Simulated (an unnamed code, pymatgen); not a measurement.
## Indexing a powder pattern

Radiation: Cu Kα1 X-rays, λ = 1.54056 Å. One phase. It contains Fe, Cr, Si and N. Its calculated density is 6.14 g/cm³.

Simulated with pymatgen: kinematic powder X-ray diffraction, neutral independent atoms without anomalous dispersion, Lorentz-polarisation factor of an unpolarised beam without monochromator; no thermal factor. In this Laue class inequivalent planes fall at the same angle; a line is named by one strong member, which may differ between radiations. Listed are lines of intensity 0.1 or more between 10° and 70°.

2θ in degrees (relative intensity): 14.951 (20), 30.164 (3.0), 36.887 (19), 37.688 (8.3), 40.007 (0.1), 43.643 (100), 45.947 (15), 48.363 (6.1), 54.175 (0.1), 60.321 (15), 62.718 (0.1), 66.456 (20), 67.348 (3.6), 68.555 (1.2)

**Task.** Index the lines, give the cell and say what the absences tell of the space group.

A cell with hexagonal axes accounts for every line: 1/d² = 4(h² + hk + k²)/(3a²) + l²/c². Least squares over the listed lines gives 4/(3a²) = 0.168693 and 1/c² = 0.007132 Å⁻².

```
2θ (°)  1/d² obs  hkl  1/d² calc
14.951   0.02853  002    0.02853
30.164   0.11411  004    0.11411
36.887   0.16869  100    0.16869
37.688   0.17583  101    0.17582
40.007   0.19722  012    0.19722
43.643   0.23288  103    0.23288
45.947   0.25675  006    0.25675
48.363   0.28280  014    0.28280
54.175   0.34946  007    0.34946
60.321   0.42545  106    0.42544
62.718   0.45643  008    0.45644
66.456   0.50608  110    0.50608
67.348   0.51815  107    0.51815
68.555   0.53460  112    0.53461
```

Cell: a = 2.8114 Å, c = 11.8413 Å; volume 81.1 Å³.

In the true structure no condition holds for general hkl: the lattice is primitive. The space group sets no further condition on zones or rows. Absences alone leave P3, P-3, P312, P321, P3m1, P31m, P-31m, P-3m1, P6, P-6, P6/m, P622, P6mm, P-6m2, P-62m and P6/mmm; intensities must choose among them.

The cell's mass is ρV/1.6605 = 300 u, which 2 × CrFeSiN (149.93 u each) matches.

The structure behind the pattern is CrFeSiN in P-3m1 (no. 164):

| site | atom | x | y | z |
| --- | --- | --- | --- | --- |
| 2d | Fe | 1/3 | 2/3 | 0.0893 |
| 2d | Cr | 2/3 | 1/3 | 0.5914 |
| 2d | Si | 2/3 | 1/3 | 0.2450 |
| 1a | N | 0 | 0 | 0 |
| 1b | N | 0 | 0 | 1/2 |

The structure is made up (other elements in a known structure type) and was relaxed with DFT (PBE) in that symmetry; it need not be stable.

Measured cost of the runs behind these results (CrFeSiN), all on 4 threads of Intel Xeon Platinum 8581C at 2.10GHz (Emerald Rapids), shared host:

| program | run | level | atoms | k-mesh | cutoff | wall time |
| --- | --- | --- | --- | --- | --- | --- |
| pymatgen | X-ray powder pattern | – | – | – | – | 1.4 s |
| unnamed code | cell relaxation | PBE, spin-polarised | 8 | 11×11×3 | 420 eV | 86 s |

[Logs are printed without paths, hosts, clocks, repeated set-up lines and the standing remarks that a program may print on its own settings, such as how far it seeks lower states.]

[A formula made up here can match a known compound.]
